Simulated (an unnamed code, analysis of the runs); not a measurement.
# Scatterers in a linear Cu chain, part 2 of 3

Aim: how strongly do single defects scatter electrons in this chain?

unnamed code; DFT PBE, plane waves, PAW; relaxation of a chain's period (the session's first sound run).

So far, conductance of the junction (G₀): step 4 (the open system, 13 atoms, spin none) 1.00.

## (7) Transmission between the leads, 13 atoms, spin none

This step: DFT PBE, plane waves, PAW; transmission of a junction in a chain (unnamed code).

The transmission is computed for this geometry in the same way.

File input.yaml:

```yaml
crystal:
  lattice:
    - [7.5, 0.0, 0.0]
    - [0.0, 7.5, 0.0]
    - [0.0, 0.0, 30.1669504673]
  atoms:
    - { symbol: Cu, position: [0.5, 0.5, -3.0e-10] }
    - { symbol: Cu, position: [0.5, 0.5, 0.0763263972] }
    - { symbol: Cu, position: [0.5, 0.5, 0.1526527947] }
    - { symbol: Cu, position: [0.5, 0.5, 0.2289791922] }
    - { symbol: Cu, position: [0.5, 0.5, 0.304388394] }
    - { symbol: Cu, position: [0.5, 0.5, 0.3797155133] }
    - { symbol: Tl, position: [0.5, 0.5, 0.462376598] }
    - { symbol: Cu, position: [0.5, 0.5, 0.5450429011] }
    - { symbol: Cu, position: [0.5, 0.5, 0.6203700143] }
    - { symbol: Cu, position: [0.5, 0.5, 0.6958139525] }
    - { symbol: Cu, position: [0.5, 0.5, 0.7710208077] }
    - { symbol: Cu, position: [0.5, 0.5, 0.8473472052] }
    - { symbol: Cu, position: [0.5, 0.5, 0.9236736027] }
kpoints:
  mp_grid: { grid: [1, 1, 4] }
scf:
  occupations: { method: fermi_dirac, width: 0.05 }
hamiltonian:
  xc: pbe
output:
  transmission:
    e_range: [-2, 2]
    de: 0.035
    kmesh: [1, 1]
    reduced_basis: true
    leads: [[12, 0]]
  dos: { projected: true, e_range: [-4, 3] }
  write_potential: true
  write_density: true
  volumetric_format: npy
```

Launch:

```bash
> dft run input.yaml --threads 4 --pin off --max-ram 8192MiB --backend cpu --events-out ev --progress --plain --runs-dir out
```

Wall time 64 s (4 threads of Arm Neoverse V1, shared host); peak memory 2.9 GiB.

This step gave:

```
energy at zero smearing                                      : -90922.3501 eV
transmission at the energy nearest the Fermi level, one spin : 0.9869
step of the lead's Hamiltonian                               : 4.8 meV
conductance of the junction                                  : 0.9870 G₀
```

Table of transmission, one spin by energy, zero at the Fermi level:

| energy (eV) | transmission, one spin |
| --- | --- |
| -2.000 | 0.860 |
| -1.895 | 0.815 |
| -1.790 | 0.739 |
| -1.685 | 0.637 |
| -1.615 | 0.566 |
| -1.510 | 0.338 |
| -1.405 | 0.114 |
| -1.300 | 0.159 |
| -1.195 | 0.457 |
| -1.090 | 0.945 |
| -0.985 | 1.05 |
| -0.915 | 1.06 |
| -0.810 | 1.05 |
| -0.705 | 1.03 |
| -0.600 | 1.03 |
| -0.495 | 1.02 |
| -0.390 | 1.02 |
| -0.285 | 1.02 |
| -0.215 | 1.02 |
| -0.110 | 1.00 |
| -0.005 | 0.987 |
| 0.100 | 0.984 |
| 0.205 | 0.979 |
| 0.310 | 0.973 |
| 0.415 | 0.965 |
| 0.485 | 0.960 |
| 0.590 | 0.950 |
| 0.695 | 0.940 |
| 0.800 | 0.930 |
| 0.905 | 0.919 |
| 1.010 | 0.908 |
| 1.115 | 0.896 |
| 1.185 | 0.888 |
| 1.290 | 0.875 |
| 1.395 | 0.861 |
| 1.500 | 0.847 |
| 1.605 | 0.831 |
| 1.710 | 0.815 |
| 1.815 | 0.798 |
| 1.885 | 0.785 |

Open channels of the lead, one spin against energy, zero at the Fermi level:

| energy (eV) | open channels of the lead, one spin |
| --- | --- |
| -2.000 | 1 |
| -1.895 | 1 |
| -1.790 | 1 |
| -1.685 | 3 |
| -1.615 | 3 |
| -1.510 | 3 |
| -1.405 | 3 |
| -1.300 | 3 |
| -1.195 | 3 |
| -1.090 | 3 |
| -0.985 | 4 |
| -0.915 | 4 |
| -0.810 | 6 |
| -0.705 | 6 |
| -0.600 | 6 |
| -0.495 | 6 |
| -0.390 | 4 |
| -0.285 | 4 |
| -0.215 | 4 |
| -0.110 | 3 |
| -0.005 | 1 |
| 0.100 | 1 |
| 0.205 | 1 |
| 0.310 | 1 |
| 0.415 | 1 |
| 0.485 | 1 |
| 0.590 | 1 |
| 0.695 | 1 |
| 0.800 | 1 |
| 0.905 | 1 |
| 1.010 | 1 |
| 1.115 | 1 |
| 1.185 | 1 |
| 1.290 | 1 |
| 1.395 | 1 |
| 1.500 | 1 |
| 1.605 | 1 |
| 1.710 | 1 |
| 1.815 | 1 |
| 1.885 | 1 |

Projected DOS an atom over height of the atomic layer and energy from the Fermi level. Layers: Cu Cu Cu Cu Cu Tl Cu Cu Cu Cu Cu Cu Cu (hydrogen named only where alone); broadened by a Gaussian of 0.15 eV, since few k-points sample the long cell.

Values in states/eV, 22 rows by 13 columns, each cell a mean:
```
 0.1  0.2  0.2  0.1  0.3  7.2  0.3  0.1  0.2  0.1  0.1  0.2  0.2
 0.1  0.3  0.3  0.2  0.3  6.0  0.3  0.2  0.3  0.3  0.1  0.3  0.3
 0.1  0.3  0.2  0.1  0.2  0.7  0.2  0.1  0.2  0.3  0.1  0.3  0.3
 0.3  0.2  0.3  0.2  0.1  0.3  0.1  0.2  0.3  0.2  0.3  0.2  0.2
 0.4  0.2  0.4  0.2  0.1  0.3  0.1  0.2  0.4  0.2  0.4  0.3  0.3
 1.1  1.0  0.9  0.5  0.2  0.3  0.2  0.5  0.9  1.0  1.1  1.0  1.0
 3.9  4.5  3.9  2.3  0.3  0.4  0.3  2.2  3.9  4.5  3.9  3.5  3.5
 6.8  7.7  8.2  6.3  0.7  0.4  0.6  6.2  7.7  7.4  6.7  7.3  7.3
10.6  9.8  9.8 12.1  1.1  0.4  1.1 12.1  9.4  9.4 10.7 10.4 10.2
 7.6  7.8  6.7  9.0  1.5  0.4  1.5  9.2  7.0  8.0  7.7  7.8  7.9
 3.8  3.6  3.4  3.8  5.3  0.5  5.3  3.9  3.5  3.7  3.8  3.7  3.8
 2.9  2.7  4.0  2.3 13.2  0.8 13.2  2.2  3.7  2.4  2.9  2.9  2.8
 3.2  3.2  3.0  1.4  6.8  0.4  6.9  1.3  3.3  3.4  3.1  3.2  3.3
 1.4  1.0  1.3  2.3  7.0  0.4  6.9  2.3  1.5  1.2  1.5  1.3  1.3
 0.3  0.5  0.6  1.3  3.8  0.3  3.8  1.3  0.6  0.5  0.3  0.5  0.4
 0.3  0.5  0.4  0.3  0.6  0.2  0.7  0.3  0.4  0.5  0.3  0.4  0.4
 0.6  0.5  0.3  0.4  0.4  0.2  0.5  0.4  0.3  0.5  0.6  0.4  0.4
 0.6  0.5  0.4  0.5  0.4  0.2  0.4  0.5  0.4  0.5  0.6  0.6  0.7
 0.8  0.7  0.8  0.9  0.6  0.3  0.5  0.8  0.8  0.7  0.7  0.9  0.9
 0.5  0.5  0.7  0.8  0.7  0.3  0.7  0.9  0.8  0.6  0.5  0.5  0.5
 0.1  0.1  0.1  0.2  0.2  0.1  0.2  0.2  0.2  0.1  0.1  0.1  0.1
 0.0  0.0  0.0  0.0  0.0  0.0  0.0  0.0  0.0  0.0  0.0  0.0  0.0
```
Columns: height of the atomic layer (Å) from 2.30 to 30.2; rows upwards: energy from the Fermi level (eV) from -3.98 to 1.47.

The conductance is 0.987 G₀, with 1 channel a spin open in the lead. The lead's Hamiltonian steps by 4.8 meV, which the program lets pass, though it counts in the error estimate.

## (8) Conductance and thermopower from T(E), 13 atoms

This step: Landauer integrals over the computed T(E), interpolated linearly between its energies (analysis of the runs above).

Numbers from this step:

```
conductance at 300 K, interpolated from T(E) : 0.9869 G₀
thermopower at 300 K                         : 0.2887 μV/K
Lorenz number over L0                        : 1.002
```

T(E) held rigid; rough near sharp steps of T(E). Conductance at 300 K against shift of the leads' level:

| shift of the leads' level (eV) | conductance at 300 K (G₀) |
| --- | --- |
| -1.65 | 0.597 |
| -1.55 | 0.429 |
| -1.40 | 0.141 |
| -1.30 | 0.187 |
| -1.20 | 0.456 |
| -1.10 | 0.846 |
| -0.95 | 1.05 |
| -0.85 | 1.06 |
| -0.75 | 1.04 |
| -0.65 | 1.03 |
| -0.50 | 1.02 |
| -0.40 | 1.02 |
| -0.30 | 1.02 |
| -0.15 | 1.01 |
| -0.05 | 0.990 |
| 0.05 | 0.986 |
| 0.15 | 0.982 |
| 0.30 | 0.974 |
| 0.40 | 0.966 |
| 0.50 | 0.958 |
| 0.65 | 0.945 |
| 0.75 | 0.935 |
| 0.85 | 0.925 |
| 0.95 | 0.914 |
| 1.10 | 0.898 |
| 1.20 | 0.886 |
| 1.30 | 0.873 |
| 1.40 | 0.860 |
| 1.55 | 0.839 |
| 1.65 | 0.824 |

T(E) held rigid; rough near sharp steps of T(E). Table of thermopower at 300 K by shift of the leads' level:

| shift of the leads' level (eV) | thermopower at 300 K (μV/K) |
| --- | --- |
| -1.65 | 14.9 |
| -1.55 | 36.2 |
| -1.45 | 61.1 |
| -1.40 | 39.8 |
| -1.30 | -65.5 |
| -1.20 | -55.5 |
| -1.10 | -29.1 |
| -1.05 | -13.4 |
| -0.95 | -2.13 |
| -0.85 | 0.641 |
| -0.75 | 1.08 |
| -0.65 | 0.610 |
| -0.60 | 0.371 |
| -0.50 | 0.107 |
| -0.40 | 0.0862 |
| -0.30 | 0.183 |
| -0.20 | 0.918 |
| -0.15 | 1.32 |
| -0.05 | 0.745 |
| 0.05 | 0.221 |
| 0.15 | 0.336 |
| 0.20 | 0.396 |
| 0.30 | 0.499 |
| 0.40 | 0.582 |
| 0.50 | 0.651 |
| 0.60 | 0.708 |
| 0.65 | 0.733 |
| 0.75 | 0.779 |
| 0.85 | 0.821 |
| 0.95 | 0.865 |
| 1.05 | 0.912 |
| 1.10 | 0.938 |
| 1.20 | 0.996 |
| 1.30 | 1.06 |
| 1.40 | 1.14 |
| 1.45 | 1.18 |
| 1.55 | 1.28 |
| 1.65 | 1.38 |

The two levels move by half the bias each and T(E) is held rigid. Table of current from the zero-bias T(E) by bias:

```csv
bias (V),current from the zero-bias T(E) (μA)
0.000,0
0.100,7.65
0.200,15.3
0.300,23.0
0.400,30.7
0.500,38.5
0.600,46.2
0.700,53.9
0.800,61.6
0.900,69.3
1.000,77.0
1.100,84.7
1.200,92.3
1.300,100.0
1.400,108
1.500,115
1.600,123
1.700,131
1.800,138
1.900,146
2.000,154
```

The thermopower is 0.289 μV/K. The Lorenz ratio is 1.00, where the Wiedemann-Franz law gives 1. Moving the level by up to 0.1 eV either way gives 0.22 to 1.3 μV/K.

## (9) Relaxing the junction, 15 atoms, spin collinear, defect OO set into the chain

This step: DFT PBE, plane waves, PAW; relaxation of a junction in a chain, ends held (unnamed code).

System of this step: linear Cu chain, OO set into the chain. The cell holds 15 atoms: 13 Cu and 2 O. Its edges and angles: a = 7.500 Å, b = 7.500 Å, c = 32.540 Å, α = 90.0°, β = 90.0°, γ = 90.0°. Regions: held atoms, 7 atoms (7 Cu); free atoms, 8 atoms (6 Cu and 2 O). Vacuum lies along a and b. The structure's axis is c.

8 atoms at the defect are free to relax, while 7 stay where the perfect chain has them, so that the ends still repeat as a lead.

File input.yaml:

```yaml
crystal:
  lattice:
    - [7.5, 0.0, 0.0]
    - [0.0, 7.5, 0.0]
    - [0.0, 0.0, 32.5397504673]
  atoms:
    - { symbol: Cu, position: [0.5, 0.5, 0.0] }
    - { symbol: Cu, position: [0.5, 0.5, 0.070760673] }
    - { symbol: Cu, position: [0.5, 0.5, 0.141521347] }
    - { symbol: Cu, position: [0.5, 0.5, 0.21228202] }
    - { symbol: Cu, position: [0.5, 0.5, 0.283042693] }
    - { symbol: Cu, position: [0.5, 0.5, 0.353803366] }
    - { symbol: Cu, position: [0.5, 0.5, 0.42456404] }
    - { symbol: Cu, position: [0.5, 0.5, 0.57543596] }
    - { symbol: Cu, position: [0.5, 0.5, 0.646196634] }
    - { symbol: Cu, position: [0.5, 0.5, 0.716957307] }
    - { symbol: Cu, position: [0.5, 0.5, 0.78771798] }
    - { symbol: Cu, position: [0.5, 0.5, 0.858478653] }
    - { symbol: Cu, position: [0.5, 0.5, 0.929239327] }
    - { symbol: O, position: [0.52, 0.5, 0.48237026], spin: 0.3 }
    - { symbol: O, position: [0.48, 0.5, 0.522321397], spin: 0.3 }
magnetization:
  spin_polarized: true
kpoints:
  mp_grid: { grid: [1, 1, 2] }
scf:
  occupations: { method: fermi_dirac, width: 0.05 }
hamiltonian:
  xc: pbe
relax:
  constraints: [{ sites: [0, 1, 2, 3, 10, 11, 12] }]
  f_tol: 0.03
  max_steps: 40
```

Wall time 4.3 min (4 threads); peak memory 4.3 GiB.

Relaxation path:

```csv
step,energy less that of the first step (eV),largest force component (eV/Å)
1,0.0000,1.9992
2,-0.0864,1.4994
3,-0.3653,1.0218
4,-0.6062,1.0547
5,-0.7455,0.3052
6,-0.8174,0.2518
7,-0.8231,0.0998
8,-0.8253,0.0097
9,-0.8253,0.0096
```

The run keeps the 2 symmetry operations that it works with, so distortions that break them were not tested.

The atoms that moved most (Å):

```csv
atom,dx,dy,dz,length
Cu9,0.476,0.000,-0.125,0.492
Cu6,-0.463,0.000,0.134,0.482
O15,-0.323,0.000,-0.252,0.409
Cu5,0.353,0.000,0.124,0.374
Cu10,-0.352,0.000,-0.123,0.373
O14,0.335,0.000,0.111,0.353
Cu7,0.173,0.000,0.134,0.219
Cu8,-0.161,0.000,-0.122,0.202
```

This step gave:

- energy at zero smearing: -87232.4510 eV
- total moment: 1.143 μB
- absolute moment: 1.384 μB

Site moment by atom:

| atom | site moment (μB) |
| --- | --- |
| Cu1 | -0.004 |
| Cu2 | -0.001 |
| Cu3 | -0.006 |
| Cu4 | 0.001 |
| Cu5 | 0.000 |
| Cu6 | 0.023 |
| Cu7 | 0.143 |
| Cu8 | 0.143 |
| Cu9 | 0.023 |
| Cu10 | 0.001 |
| Cu11 | 0.001 |
| Cu12 | -0.006 |
| Cu13 | -0.001 |
| O14 | 0.274 |
| O15 | 0.274 |

The largest force component on a free atom ends at 0.010 eV/Å, under the limit of 0.03. The first O ends nearest to O at 1.34 Å and Cu at 1.88 Å; its sphere holds +0.27 μB. 2 atoms of the wire itself, hydrogen apart, moved by over 0.45 Å, up to 0.49 Å.

## (10) The open system, 15 atoms, spin collinear

This step: DFT PBE, plane waves, PAW; transmission of a junction in a chain (unnamed code).

The transmission is computed for this geometry, now with spin, unlike the transmission run before, since moments are present or seeded here.

File input.yaml:

```yaml
crystal:
  lattice:
    - [7.5, 0.0, 0.0]
    - [0.0, 7.5, 0.0]
    - [0.0, 0.0, 32.5397504673]
  atoms:
    - { symbol: Cu, position: [0.5, 0.5, 0.0] }
    - { symbol: Cu, position: [0.5, 0.5, 0.070760673] }
    - { symbol: Cu, position: [0.5, 0.5, 0.141521347] }
    - { symbol: Cu, position: [0.5, 0.5, 0.21228202] }
    - { symbol: Cu, position: [0.5470843385, 0.5, 0.2868421523] }
    - { symbol: Cu, position: [0.4383286624, 0.5, 0.3579186591] }
    - { symbol: Cu, position: [0.5230988338, 0.5, 0.428668391], spin: 0.22 }
    - { symbol: Cu, position: [0.4785597096, 0.5, 0.5716822031], spin: 0.22 }
    - { symbol: Cu, position: [0.5634690806, 0.5, 0.642368534] }
    - { symbol: Cu, position: [0.4530073354, 0.5, 0.7131921562] }
    - { symbol: Cu, position: [0.5, 0.5, 0.78771798] }
    - { symbol: Cu, position: [0.5, 0.5, 0.858478653] }
    - { symbol: Cu, position: [0.5, 0.5, 0.929239327] }
    - { symbol: O, position: [0.5646600758, 0.5, 0.4857849473], spin: 0.42 }
    - { symbol: O, position: [0.4369960431, 0.5, 0.5145804258], spin: 0.42 }
magnetization:
  spin_polarized: true
kpoints:
  mp_grid: { grid: [1, 1, 4] }
scf:
  occupations: { method: fermi_dirac, width: 0.05 }
hamiltonian:
  xc: pbe
output:
  transmission:
    e_range: [-2, 2]
    de: 0.035
    kmesh: [1, 1]
    reduced_basis: true
    leads: [[12, 0]]
  dos: { projected: true, e_range: [-4, 3] }
  write_potential: true
  write_density: true
  volumetric_format: npy
```

The job ended after 3.3 min (4 threads; peak memory 4.9 GiB).

This step gave:

- energy at zero smearing: -87232.4547 eV
- total moment: 1.191 μB
- absolute moment: 1.413 μB
- transmission at the energy nearest the Fermi level, spin up: 0.1647
- transmission at the energy nearest the Fermi level, spin down: 0.7017
- channels at the energy nearest the Fermi level, spin up: 1
- channels at the energy nearest the Fermi level, spin down: 1
- step of the lead's Hamiltonian: 27.3 meV
- conductance of the junction: 0.4267 G₀

The transmission by energy, zero at the Fermi level:

| energy (eV) | spin up | spin down |
| --- | --- | --- |
| -2.000 | 0.446 | 0.670 |
| -1.790 | 0.397 | 0.369 |
| -1.615 | 0.865 | 0.619 |
| -1.405 | 0.242 | 0.428 |
| -1.195 | 1.69 | 0.0692 |
| -1.090 | 1.94 | 1.62 |
| -1.055 | 1.71 | 1.67 |
| -0.985 | 1.11 | 1.38 |
| -0.810 | 1.61 | 0.985 |
| -0.775 | 1.77 | 1.61 |
| -0.705 | 0.797 | 1.97 |
| -0.600 | 1.59 | 1.54 |
| -0.495 | 1.96 | 0.395 |
| -0.425 | 1.68 | 0.887 |
| -0.390 | 0.937 | 0.802 |
| -0.215 | 0.296 | 0.978 |
| -0.005 | 0.165 | 0.702 |
| 0.205 | 0.0819 | 0.329 |
| 0.415 | 0.0490 | 0.157 |
| 0.590 | 0.0353 | 0.0948 |
| 0.800 | 0.0261 | 0.0587 |
| 1.010 | 0.0210 | 0.0411 |
| 1.185 | 0.0187 | 0.0332 |
| 1.395 | 0.0177 | 0.0284 |
| 1.605 | 0.0185 | 0.0269 |
| 1.815 | 0.0214 | 0.0285 |

Open channels of the lead against energy, zero at the Fermi level:

```csv
energy (eV),spin up,spin down
-2.00,1,1
-1.90,1,1
-1.79,1,1
-1.69,3,3
-1.58,3,3
-1.48,3,3
-1.37,3,3
-1.23,3,3
-1.12,3,3
-1.02,4,4
-0.92,4,4
-0.81,6,6
-0.70,6,6
-0.60,6,6
-0.49,4,4
-0.39,4,4
-0.28,4,4
-0.18,4,4
-0.07,1,1
-0.01,1,1
0.07,1,1
0.17,1,1
0.28,1,1
0.38,1,1
0.48,1,1
0.59,1,1
0.69,1,1
0.80,1,1
0.91,1,1
1.01,1,1
1.11,1,1
1.22,1,1
1.36,1,1
1.47,1,1
1.57,1,1
1.68,1,1
1.78,1,1
1.89,1,1
1.99,1,1
```

Projected DOS an atom over height of the atomic layer and energy from the Fermi level. Layers: Cu Cu Cu Cu Cu Cu Cu O O Cu Cu Cu Cu Cu Cu (hydrogen named only where alone); broadened by a Gaussian of 0.15 eV, since few k-points sample the long cell.

Values in states/eV, 22 rows by 15 columns, each cell a mean:
```
 0.5  0.2  0.1  0.4  0.3  0.0  0.3  0.1  0.1  0.3  0.0  0.3  0.4  0.1  0.2
 0.5  0.2  0.1  0.5  0.3  0.1  0.3  0.1  0.1  0.3  0.1  0.3  0.5  0.1  0.2
 0.1  0.1  0.1  0.1  0.1  0.0  0.1  0.1  0.1  0.1  0.0  0.1  0.1  0.1  0.1
 0.0  0.5  0.3  0.1  0.6  0.1  0.4  0.6  0.6  0.4  0.1  0.6  0.1  0.3  0.5
 0.1  0.4  0.3  0.1  0.4  0.2  0.5  1.0  1.0  0.5  0.2  0.4  0.1  0.3  0.4
 1.2  0.8  1.2  0.9  0.7  0.4  0.4  0.5  0.5  0.4  0.4  0.7  0.9  1.2  0.8
 3.5  3.8  3.7  4.9  3.4  1.4  0.7  0.5  0.5  0.7  1.4  3.3  4.9  3.7  3.8
 6.2  7.6  5.7 10.3  9.8  5.5  1.6  0.8  0.8  1.5  5.4  9.7 10.3  5.7  7.6
10.2 10.6  9.8 10.7 12.4 12.2  2.3  0.8  0.8  2.3 12.0 12.4 10.7  9.8 10.6
 8.5  7.7  9.0  6.0  6.8 10.1  3.8  0.5  0.5  3.8 10.2  6.8  6.0  9.0  7.6
 4.0  3.7  3.4  3.5  4.4  5.2 10.3  0.5  0.5 10.3  5.2  4.4  3.5  3.5  3.7
 3.1  2.3  3.5  2.8  2.4  3.2 10.6  0.3  0.4 10.7  3.2  2.5  2.9  3.5  2.3
 3.0  3.4  3.6  1.8  1.1  1.9  5.0  0.3  0.3  5.0  1.9  1.1  1.8  3.7  3.4
 1.6  1.4  1.1  0.7  0.5  1.2  2.4  0.3  0.3  2.4  1.2  0.6  0.7  1.1  1.4
 0.5  0.3  0.4  0.4  0.6  1.2  1.3  0.4  0.4  1.3  1.2  0.6  0.4  0.4  0.3
 0.5  0.3  0.3  0.5  0.9  1.2  1.6  0.9  0.9  1.6  1.2  0.9  0.5  0.3  0.3
 0.4  0.3  0.4  0.6  0.7  0.8  1.0  0.7  0.7  1.1  0.8  0.7  0.6  0.4  0.3
 0.3  0.6  1.0  0.8  0.4  0.3  0.4  0.3  0.3  0.4  0.3  0.4  0.8  1.0  0.6
 1.0  1.0  0.9  0.4  0.1  0.1  0.0  0.0  0.0  0.0  0.1  0.1  0.4  0.9  1.0
 0.5  0.5  0.3  0.1  0.0  0.0  0.0  0.0  0.0  0.0  0.0  0.0  0.1  0.3  0.5
 0.0  0.0  0.0  0.0  0.0  0.0  0.0  0.0  0.0  0.0  0.0  0.0  0.0  0.0  0.0
 0.0  0.0  0.0  0.0  0.0  0.0  0.0  0.0  0.0  0.0  0.0  0.0  0.0  0.0  0.0
```
Columns: height of the atomic layer (Å) from 0 to 30.2 (not evenly spaced); rows upwards: energy from the Fermi level (eV) from -3.98 to 1.47.

The conductance is 0.427 G₀, with 1 spin-up and 1 spin-down channels open in the lead. The lead's Hamiltonian steps by 27.3 meV, which the program calls too much for a lead. The largest term of the program's error estimate is 18 %.

(Continued in part 3 of 3.)

[Logs are printed without paths, hosts, clocks, repeated set-up lines and the standing remarks that a program may print on its own settings, such as how far it seeks lower states.]

[Hosts, paths, dates, database ids (printed as entryN), source tags and the programs' standing remarks are cut or masked in the printed files.]
